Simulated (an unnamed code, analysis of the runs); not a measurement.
# A defect in a wire: (2,2) C nanotube, N in place of one C, part 2 of 2

What does the defect do to the conductance?

unnamed code; DFT PBE, plane waves, PAW; relaxation of a wire's period (the session's first sound run).

So far. Step 3 (The wire at its relaxed period): At the computed energy nearest the Fermi level there are 2 channels a spin. Step 4 (Relaxing the junction): The largest force component on a free atom ends at 0.033 eV/Å, under the limit of 0.07. N ends nearest to C at 1.47 Å, C at 1.50 Å and C at 1.50 Å.

### Step 5. The open system

This step: DFT PBE, plane waves, PAW; transmission of a junction in a wire (unnamed code).

The cell is now read as a scatterer between two semi-infinite leads, named by two sites one period apart. The scattering states in its self-consistent potential are matched to the leads' states at each energy. One point across is taken, as for a wire in vacuum.

input.yaml

```yaml
crystal:
  lattice:
    - [9.512, 0.0, 0.0]
    - [0.0, 9.512, 0.0]
    - [0.0, 0.0, 23.2406333292]
  atoms:
    - { symbol: C, position: [0.622146589, 0.583644674, 0.0] }
    - { symbol: C, position: [0.634852157, 0.438581394, 0.0] }
    - { symbol: C, position: [0.416355326, 0.622146589, 0.055555556] }
    - { symbol: C, position: [0.561418606, 0.634852157, 0.055555556] }
    - { symbol: C, position: [0.438581394, 0.365147843, 0.055555556] }
    - { symbol: C, position: [0.583644674, 0.377853411, 0.055555556] }
    - { symbol: C, position: [0.365147843, 0.561418606, 0.0] }
    - { symbol: C, position: [0.377853411, 0.416355326, 0.0] }
    - { symbol: C, position: [0.622146589, 0.583644674, 0.111111111] }
    - { symbol: C, position: [0.634852157, 0.438581394, 0.111111111] }
    - { symbol: C, position: [0.416355326, 0.622146589, 0.166666667] }
    - { symbol: C, position: [0.561418606, 0.634852157, 0.166666667] }
    - { symbol: C, position: [0.438581394, 0.365147843, 0.166666667] }
    - { symbol: C, position: [0.583644674, 0.377853411, 0.166666667] }
    - { symbol: C, position: [0.365147843, 0.561418606, 0.111111111] }
    - { symbol: C, position: [0.377853411, 0.416355326, 0.111111111] }
    - { symbol: C, position: [0.622146589, 0.583644674, 0.222222222] }
    - { symbol: C, position: [0.634852157, 0.438581394, 0.222222222] }
    - { symbol: C, position: [0.416355326, 0.622146589, 0.277777778] }
    - { symbol: C, position: [0.561418606, 0.634852157, 0.277777778] }
    - { symbol: C, position: [0.438581394, 0.365147843, 0.277777778] }
    - { symbol: C, position: [0.583644674, 0.377853411, 0.277777778] }
    - { symbol: C, position: [0.365147843, 0.561418606, 0.222222222] }
    - { symbol: C, position: [0.377853411, 0.416355326, 0.222222222] }
    - { symbol: C, position: [0.6217288603, 0.584744526, 0.3340294606] }
    - { symbol: C, position: [0.6340573803, 0.4394021098, 0.3338920307] }
    - { symbol: C, position: [0.4155881268, 0.6188419884, 0.3899031007] }
    - { symbol: C, position: [0.5606861433, 0.6367222838, 0.3903111042] }
    - { symbol: C, position: [0.4380707134, 0.361405104, 0.3894473598] }
    - { symbol: C, position: [0.5842613833, 0.3781913543, 0.3895513246] }
    - { symbol: C, position: [0.3654544595, 0.5603983032, 0.3336886258] }
    - { symbol: C, position: [0.3781522516, 0.4153602086, 0.3334484096] }
    - { symbol: C, position: [0.6168213919, 0.5822793565, 0.4463033062] }
    - { symbol: C, position: [0.6333427361, 0.4381636154, 0.4456894019] }
    - { symbol: C, position: [0.4134861267, 0.6140036536, 0.500202628] }
    - { symbol: "N", position: [0.5636697622, 0.6497819639, 0.5002487459] }
    - { symbol: C, position: [0.4363950445, 0.3522941702, 0.5001731583] }
    - { symbol: C, position: [0.5821868053, 0.3760900334, 0.5001910672] }
    - { symbol: C, position: [0.3645864415, 0.5567191359, 0.4455127025] }
    - { symbol: C, position: [0.3785457285, 0.4094207726, 0.4449822722] }
    - { symbol: C, position: [0.6172281113, 0.5819420479, 0.5541498156] }
    - { symbol: C, position: [0.6335706015, 0.4377687526, 0.5547006166] }
    - { symbol: C, position: [0.4162492046, 0.6193489426, 0.610482545] }
    - { symbol: C, position: [0.5615068765, 0.6361512574, 0.6101983412] }
    - { symbol: C, position: [0.4379581823, 0.3619282314, 0.6108520649] }
    - { symbol: C, position: [0.5843370783, 0.3779260005, 0.6108699243] }
    - { symbol: C, position: [0.3647977256, 0.5571932496, 0.5548997885] }
    - { symbol: C, position: [0.378619619, 0.409829434, 0.555369563] }
    - { symbol: C, position: [0.622146589, 0.583644674, 0.666666667] }
    - { symbol: C, position: [0.634852157, 0.438581394, 0.666666667] }
    - { symbol: C, position: [0.416355326, 0.622146589, 0.722222222] }
    - { symbol: C, position: [0.561418606, 0.634852157, 0.722222222] }
    - { symbol: C, position: [0.438581394, 0.365147843, 0.722222222] }
    - { symbol: C, position: [0.583644674, 0.377853411, 0.722222222] }
    - { symbol: C, position: [0.365147843, 0.561418606, 0.666666667] }
    - { symbol: C, position: [0.377853411, 0.416355326, 0.666666667] }
    - { symbol: C, position: [0.622146589, 0.583644674, 0.777777778] }
    - { symbol: C, position: [0.634852157, 0.438581394, 0.777777778] }
    - { symbol: C, position: [0.416355326, 0.622146589, 0.833333333] }
    - { symbol: C, position: [0.561418606, 0.634852157, 0.833333333] }
    - { symbol: C, position: [0.438581394, 0.365147843, 0.833333333] }
    - { symbol: C, position: [0.583644674, 0.377853411, 0.833333333] }
    - { symbol: C, position: [0.365147843, 0.561418606, 0.777777778] }
    - { symbol: C, position: [0.377853411, 0.416355326, 0.777777778] }
    - { symbol: C, position: [0.622146589, 0.583644674, 0.888888889] }
    - { symbol: C, position: [0.634852157, 0.438581394, 0.888888889] }
    - { symbol: C, position: [0.416355326, 0.622146589, 0.944444444] }
    - { symbol: C, position: [0.561418606, 0.634852157, 0.944444444] }
    - { symbol: C, position: [0.438581394, 0.365147843, 0.944444444] }
    - { symbol: C, position: [0.583644674, 0.377853411, 0.944444444] }
    - { symbol: C, position: [0.365147843, 0.561418606, 0.888888889] }
    - { symbol: C, position: [0.377853411, 0.416355326, 0.888888889] }
kpoints:
  mp_grid: { grid: [1, 1, 4] }
scf:
  occupations: { method: fermi_dirac, width: 0.05 }
hamiltonian:
  xc: pbe
output:
  transmission:
    e_range: [-1.5, 1.5]
    de: 0.05
    kmesh: [1, 1]
    reduced_basis: true
    leads: [[64, 0]]
  dos: { projected: true, e_range: [-4, 3] }
  write_potential: true
  write_density: true
  volumetric_format: npy
  elf: true
basis:
  ecutwfc: "340 eV"
```

On the command line:

```console
$ dft run input.yaml --threads 8 --pin off --max-ram 16384MiB --backend cpu --events-out ev --progress --plain --runs-dir out
```

Wall time 4 min (8 threads of Intel Xeon at 2.70GHz, shared host); peak memory 5.5 GiB.

Numbers from this step:

* energy at zero smearing: -18120.8417 eV
* transmission at the energy nearest the Fermi level, one spin: 1.137
* step of the lead's Hamiltonian: 17 meV

Transmission, one spin against energy, zero at the Fermi level:

| energy (eV) | transmission, one spin |
| --- | --- |
| -1.50 | 0.991 |
| -1.40 | 0.985 |
| -1.35 | 0.982 |
| -1.25 | 0.972 |
| -1.20 | 0.965 |
| -1.10 | 0.946 |
| -1.00 | 0.911 |
| -0.95 | 0.884 |
| -0.85 | 0.788 |
| -0.75 | 0.575 |
| -0.70 | 0.389 |
| -0.60 | 0.00851 |
| -0.55 | 0.0619 |
| -0.45 | 0.498 |
| -0.35 | 0.817 |
| -0.30 | 0.961 |
| -0.20 | 1.13 |
| -0.10 | 1.47 |
| -0.05 | 1.82 |
| 0.00 | 1.14 |
| 0.05 | 1.30 |
| 0.10 | 1.35 |
| 0.20 | 1.38 |
| 0.30 | 1.37 |
| 0.35 | 1.34 |
| 0.45 | 1.12 |
| 0.55 | 1.92 |
| 0.60 | 1.85 |
| 0.70 | 1.75 |
| 0.75 | 1.75 |
| 0.85 | 1.82 |
| 0.95 | 1.91 |
| 1.00 | 1.96 |
| 1.10 | 2.04 |
| 1.20 | 2.06 |
| 1.25 | 2.03 |
| 1.35 | 1.95 |
| 1.40 | 1.98 |
| 1.50 | 2.48 |

Table of open channels of the lead, one spin by energy, zero at the Fermi level:

| energy (eV) | open channels of the lead, one spin |
| --- | --- |
| -1.50 | 1 |
| -1.35 | 1 |
| -1.20 | 1 |
| -1.05 | 1 |
| -0.95 | 1 |
| -0.80 | 1 |
| -0.65 | 1 |
| -0.50 | 1 |
| -0.35 | 1 |
| -0.20 | 2 |
| -0.05 | 2 |
| 0.00 | 2 |
| 0.05 | 2 |
| 0.20 | 2 |
| 0.35 | 2 |
| 0.50 | 2 |
| 0.65 | 2 |
| 0.80 | 3 |
| 0.95 | 3 |
| 1.05 | 3 |
| 1.20 | 3 |
| 1.35 | 3 |
| 1.50 | 3 |

Projected DOS an atom over height of the atomic layer and energy from the Fermi level.  broadened by a Gaussian of 0.15 eV, since few k-points sample the long cell.

Values in states/eV, 12 rows by 16 columns, each cell a mean:
```
0.203 0.212 0.195 0.195 0.239 0.253 0.245 0.282 0.291 0.275 0.241 0.251 0.226 0.185 0.200 0.216
0.243 0.239 0.272 0.271 0.249 0.200 0.162 0.200 0.238 0.195 0.172 0.222 0.261 0.278 0.265 0.232
0.191 0.200 0.174 0.164 0.138 0.148 0.146 0.266 0.354 0.252 0.151 0.147 0.144 0.167 0.174 0.203
0.280 0.278 0.282 0.277 0.280 0.281 0.261 0.210 0.280 0.217 0.269 0.286 0.284 0.275 0.284 0.278
0.081 0.072 0.075 0.088 0.085 0.101 0.149 0.121 0.256 0.125 0.140 0.094 0.084 0.089 0.074 0.072
0.037 0.047 0.041 0.037 0.045 0.037 0.051 0.071 0.139 0.071 0.048 0.039 0.045 0.035 0.043 0.046
0.060 0.062 0.063 0.061 0.063 0.067 0.057 0.069 0.068 0.066 0.057 0.062 0.061 0.058 0.063 0.061
0.224 0.217 0.232 0.241 0.251 0.260 0.211 0.214 0.127 0.209 0.215 0.246 0.243 0.243 0.231 0.218
0.235 0.234 0.214 0.197 0.222 0.223 0.264 0.209 0.138 0.224 0.262 0.222 0.220 0.198 0.213 0.237
0.274 0.279 0.303 0.298 0.252 0.288 0.356 0.250 0.175 0.269 0.338 0.266 0.252 0.306 0.303 0.271
0.326 0.324 0.314 0.355 0.420 0.395 0.328 0.272 0.180 0.262 0.330 0.402 0.398 0.331 0.314 0.332
0.492 0.496 0.497 0.479 0.429 0.402 0.322 0.495 0.346 0.477 0.346 0.428 0.456 0.497 0.500 0.495
```
Columns: height of the atomic layer (Å) from 0 to 21.9; rows upwards: energy from the Fermi level (eV) from -3.98 to 1.47.

ELF in the ca plane at fractional y = 0.635, with atoms of C and N within 0.2 Å of it. It is the smooth field of the valence electrons, not physical close to the nuclei.

Ten even steps from '0' (0.00) to '9' (0.91), each cell a mean:
```
00000000000000000000000000000000000000000000
00000000000000000000000000000000000000000000
00000000000000000000000000000000000000000000
00001100000110000001000001100000110000011000
00023310002331000123100013310001332000133200
00146520013653000255200025520002564100256410
11367641126775201466410146752014776311467631
44677774357777535787532357875347777634677764
77986898789679868976776776798689769977986897
54996896489679738976984796798479869945986995
21675673157557414764762575575137657612765662
88621157863114787411378741137874113688521268
88620158873114787311368731137884113688510268
22664563256446425644652564465246546623654662
54886896489679747966874797698469768845986895
77887888788778878877887887788788778877887887
44567664456666545666654566665456676544667664
11245531124553111355421245541113554211355421
00023210001331000133200013310001332000123200
00011100000110000011000001100000111000011100
00000000000000000000000000000000000000000000
00000000000000000000000000000000000000000000
00000000000000000000000000000000000000000000
00000000000000000000000000000000000000000000
```
Columns run along c (16.0 Å, from fractional 0.16 to 0.84 of the cell), rows up along a (9.5 Å). Atoms in or near the plane, at fractional coordinates: C at (0.17, 0.42), C at (0.17, 0.56), C at (0.28, 0.42), C at (0.28, 0.56), C at (0.39, 0.42), C at (0.39, 0.56), C at (0.50, 0.41), N at (0.50, 0.56), C at (0.61, 0.42), C at (0.61, 0.56), C at (0.72, 0.42), C at (0.72, 0.56), C at (0.83, 0.42), C at (0.83, 0.56).

Valence density in the ca plane at fractional y = 0.635, with atoms of C and N within 0.2 Å of it. It is the smooth field of the valence electrons, not physical close to the nuclei.

Ten even steps from '0' (0.0 e/Å³) to '9' (3.4 e/Å³), each cell a mean:
```
00000000000000000000000000000000000000000000
00000000000000000000000000000000000000000000
00000000000000000000000000000000000000000000
00000000000000000000000000000000000000000000
00000000000000000000000000000000000000000000
00000000000000000000000000000000000000000000
00000000000000000000000000000000000000000000
00011110001111000111100001110001111000111100
22233322223332222233222223322222333222233322
44433344443334444433468743344444333444433344
55421135542113454311379731124543112455321235
55210024531001454100146410013541001355200125
55210024531001353100134310013541001354200125
55311134542112454211244421124542112354311135
44322234432223444222244422224443222344322234
22111112211111221111122211111221111122111112
00000000000000000000000000000000000000000000
00000000000000000000000000000000000000000000
00000000000000000000000000000000000000000000
00000000000000000000000000000000000000000000
00000000000000000000000000000000000000000000
00000000000000000000000000000000000000000000
00000000000000000000000000000000000000000000
00000000000000000000000000000000000000000000
```
Columns run along c (16.0 Å, from fractional 0.16 to 0.84 of the cell), rows up along a (9.5 Å). Atoms in or near the plane, at fractional coordinates: C at (0.17, 0.42), C at (0.17, 0.56), C at (0.28, 0.42), C at (0.28, 0.56), C at (0.39, 0.42), C at (0.39, 0.56), C at (0.50, 0.41), N at (0.50, 0.56), C at (0.61, 0.42), C at (0.61, 0.56), C at (0.72, 0.42), C at (0.72, 0.56), C at (0.83, 0.42), C at (0.83, 0.56).

Electrostatic potential energy in the ca plane at fractional y = 0.635, with atoms of C and N within 0.2 Å of it. With pseudopotentials it is smooth inside the atoms' cores, unlike the true potential.

Ten even steps from '0' (-58 eV) to '9' (4 eV), each cell a mean:
```
99999999999999999999999999999999999999999999
99999999999999999999999999999999999999999999
99999999999999999999999999999999999999999999
99999999999999999999999999999999999999999999
99999999999999999999999999999999999999999999
99999999999999999999999999999999999999999999
99999999999999999999999999999999999999999999
99987799998778999887899987789999778999987899
77863577787347778744776774478777536877853687
10464561046456303654630265463026546401664651
00378850027886101777710167772006887300588740
33689874368998525888853588985348998633789873
43689974368998535899864689986358998634789874
00488860027887101788720178872016888300588840
11577762047777303777730377773027777411677751
77887887788778878888886788888778878877887887
99998999999999999999999999999999989999998999
99999999999999999999999999999999999999999999
99999999999999999999999999999999999999999999
99999999999999999999999999999999999999999999
99999999999999999999999999999999999999999999
99999999999999999999999999999999999999999999
99999999999999999999999999999999999999999999
99999999999999999999999999999999999999999999
```
Columns run along c (16.0 Å, from fractional 0.16 to 0.84 of the cell; values clipped at the 3rd and 97th percentile), rows up along a (9.5 Å). Atoms in or near the plane, at fractional coordinates: C at (0.17, 0.42), C at (0.17, 0.56), C at (0.28, 0.42), C at (0.28, 0.56), C at (0.39, 0.42), C at (0.39, 0.56), C at (0.50, 0.41), N at (0.50, 0.56), C at (0.61, 0.42), C at (0.61, 0.56), C at (0.72, 0.42), C at (0.72, 0.56), C at (0.83, 0.42), C at (0.83, 0.56).

The transmission at the computed energy nearest the Fermi level is 1.14, with 2 channels a spin open in the lead. The lead's Hamiltonian steps by 17.0 meV, which the program lets pass, though it counts in the error estimate.

### Step 6. Landauer integrals

This step: Landauer integrals over the computed T(E), interpolated linearly between its energies (analysis of the runs above).

Conductance and thermopower are moments of T(E) over the thermal window; sliding the window along E stands for a gate that leaves T(E) rigid.

This step gave:

```yaml
conductance_at_300_k_interpolated_from_t_e: 1.362 G₀
thermopower_at_300_k: 12.34 μV/K
lorenz_number_over_l0: 1.046
```

T(E) held rigid; rough near sharp steps of T(E). Conductance at 300 K against shift of the leads' level:

| shift of the leads' level (eV) | conductance at 300 K (G₀) |
| --- | --- |
| -1.150 | 0.955 |
| -1.050 | 0.928 |
| -0.950 | 0.877 |
| -0.800 | 0.681 |
| -0.700 | 0.378 |
| -0.600 | 0.0988 |
| -0.500 | 0.288 |
| -0.400 | 0.660 |
| -0.250 | 1.04 |
| -0.150 | 1.29 |
| -0.050 | 1.52 |
| 0.050 | 1.31 |
| 0.150 | 1.37 |
| 0.250 | 1.38 |
| 0.400 | 1.26 |
| 0.500 | 1.33 |
| 0.600 | 1.80 |
| 0.700 | 1.76 |
| 0.800 | 1.79 |
| 0.950 | 1.91 |
| 1.050 | 2.00 |
| 1.150 | 2.05 |

T(E) held rigid; rough near sharp steps of T(E). Thermopower at 300 K against shift of the leads' level:

shift of the leads' level (eV), thermopower at 300 K (μV/K) and a bar from the least value:
```
   -1.150          2 #################
   -1.050          3 ##################
   -0.950          6 ##################
   -0.800         24 ######################
   -0.700         67 ##############################
   -0.600         51 ###########################
   -0.500        -89 
   -0.400        -36 ##########
   -0.250        -15 ##############
   -0.150        -17 ##############
   -0.050          6 ##################
    0.050          0 #################
    0.150         -2 #################
    0.250          1 #################
    0.400          7 ##################
    0.500        -26 ############
    0.600         -5 ################
    0.700          1 #################
    0.800         -2 #################
    0.950         -4 ################
    1.050         -3 #################
    1.150          0 #################
```

The two levels move by half the bias each and T(E) is held rigid. The current from the zero-bias T(E) by bias:

| bias (V) | current from the zero-bias T(E) (μA) |
| --- | --- |
| 0.000 | 0 |
| 0.100 | 10.7 |
| 0.200 | 21.7 |
| 0.300 | 32.3 |
| 0.400 | 42.3 |
| 0.500 | 51.9 |
| 0.600 | 61.1 |
| 0.700 | 69.7 |
| 0.800 | 77.6 |
| 0.900 | 84.5 |
| 1.000 | 90.8 |
| 1.100 | 97.4 |
| 1.200 | 105 |
| 1.300 | 112 |
| 1.400 | 120 |
| 1.500 | 129 |
| 1.600 | 138 |
| 1.700 | 148 |
| 1.800 | 158 |
| 1.900 | 169 |
| 2.000 | 180 |

By hand, Mott's formula: S = −(π²k²T/3e) d ln T/dE, and π²k²T/3e = 7.33 μV/K × eV at 300 K. The computed T is 1.82 at -0.050 eV and 1.30 at +0.050 eV, so d ln T/dE ≈ -3.34 per eV and S ≈ 24.5 μV/K, against 12.3 from the integrals. The two differ since ln T is not straight over the thermal window.

The thermopower is 12.3 μV/K. The Lorenz ratio is 1.05, where the Wiedemann-Franz law gives 1. Moving the level by up to 0.1 eV either way gives -12 to 12 μV/K.

### Step 7. The wire at its relaxed period

This step: DFT PBE, plane waves, PAW; channels and complex bands of a perfect wire; changed: scf.occupations = {"method": "methfessel_paxton", "width": 2.0}, scf.max_iter = 75 (unnamed code).

System of this step: (2,2) C nanotube. The cell holds 8 atoms: 8 C. Cell: a = 9.512 Å, b = 9.512 Å, c = 2.582 Å, α = 90.0°, β = 90.0°, γ = 90.0°. Vacuum lies along a and b. The structure's axis is c.

The input of the run on the perfect lead is made doubtful on purpose.

input.yaml

```yaml
crystal:
  lattice:
    - [9.512, 0.0, 0.0]
    - [0.0, 9.512, 0.0]
    - [0.0, 0.0, 2.5822925921]
  atoms:
    - { symbol: C, position: [0.622146589, 0.583644674, 0.0] }
    - { symbol: C, position: [0.634852157, 0.438581394, 0.0] }
    - { symbol: C, position: [0.416355326, 0.622146589, 0.5] }
    - { symbol: C, position: [0.561418606, 0.634852157, 0.5] }
    - { symbol: C, position: [0.438581394, 0.365147843, 0.5] }
    - { symbol: C, position: [0.583644674, 0.377853411, 0.5] }
    - { symbol: C, position: [0.365147843, 0.561418606, 0.0] }
    - { symbol: C, position: [0.377853411, 0.416355326, 0.0] }
kpoints:
  mp_grid: { grid: [1, 1, 31] }
scf:
  occupations: { method: methfessel_paxton, width: 2.0 }
  max_iter: 75
hamiltonian:
  xc: pbe
output:
  transmission:
    e_range: [-1.5, 1.5]
    de: 0.05
    kmesh: [1, 1]
    reduced_basis: true
    leads: [[0, 0]]
basis:
  ecutwfc: "340 eV"
```

Wall time 87 s (8 threads); peak memory 4.4 GiB.

Residual by cycle:

cycle, log10 residual and a bar from the least value:
```
        1       -1.4 ##############################
        2       -2.5 #########################
        3       -4.5 ###############
        4       -4.9 #############
        5       -6.6 #####
        6       -7.7
```

The run finished. A setting was moved off its sound value on purpose, so it serves as a test and not as the result.

The fault put into the input: a smearing of electronvolts (scf.occupations).

The two runs compared:

| quantity | this run | sound run | difference |
| --- | --- | --- | --- |
| energy at zero smearing (eV) | -1998.7 | -1998.7 | -0.0915 |

### Step 8. Summary of results

| Item | Value |
| --- | --- |
| conductance, N in place of one C | 1.36 G₀ |
| thermopower, N in place of one C | 12.3 μV/K |

**Reading.** Summed over the computed window, 69 % of the lead's open channels pass the defect; the conductance at 300 K is 1.36 G₀. The energy step of 0.05 eV was too wide for the program's own thermal average, so the values at 300 K come from a linear interpolation of T(E) and are rough where T(E) is steep. Transport is coherent and elastic here: the atoms are frozen, so scattering by vibrations plays no part. The free region is short: held atoms still bear up to 0.4 eV/Å after a relaxation. A cutoff under the files' recommended one was taken to save time; its effect on T(E) was not tested here. A cell with an odd number of electrons ran without spin; a level of the scatterer near the Fermi level could split if spin were allowed.

[Logs are printed without paths, hosts, clocks, repeated set-up lines and the standing remarks that a program may print on its own settings, such as how far it seeks lower states.]

[Hosts, paths, dates, database ids (printed as entryN), source tags and the programs' standing remarks are cut or masked in the printed files.]
